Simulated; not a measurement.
Records of electronic-structure calculations. Some values are withheld and marked by numbers in brackets.

### Pd wire along [110], 14 atoms a period: bands along the axis

The cell holds 14 atoms: 14 Pd. Its edges and angles: a = 14.680 Å, b = 15.158 Å, c = 2.689 Å, α = 90.0°, β = 90.0°, γ = 90.0°. Vacuum lies along a and b. The structure's axis is c.

```yaml
method: DFT PBE, plane waves, PAW; relaxation of a wire's period; PAW set soft_1 (and 1 further level or step)
program: unnamed code
settings_of_one_run: cutoff 420 eV, 1×1×29 k-mesh, Fermi-Dirac occupations, smearing width 0.05 eV, PAW set soft 1
cost: 2 runs, 5.9 min in all on 4 threads of Arm Neoverse V2, shared host (the runs of this entry)
notes: Values taken over the cell’s volume include its vacuum.
cell_length_pbe: 2.689 Å
ballistic_conductance_by_band_crossings_a_lower_bound_pbe: [1]
```

Fill in the bracketed values.

[1] ballistic conductance by band crossings, a lower bound, PBE (Pd wire along [110], 14 atoms a period): 14 G₀. Under PBE the cell's length is 2.69 Å, and the bands cross the Fermi level 14 times between Γ and Z, which gives a perfect wire at least 14 G₀ (opposite crossings within one step of the path cancel in such a count).

[Logs are printed without paths, hosts, clocks, repeated set-up lines and the standing remarks that a program may print on its own settings, such as how far it seeks lower states.]

[Hosts, paths, dates, database ids (printed as entryN), source tags and the programs' standing remarks are cut or masked in the printed files.]
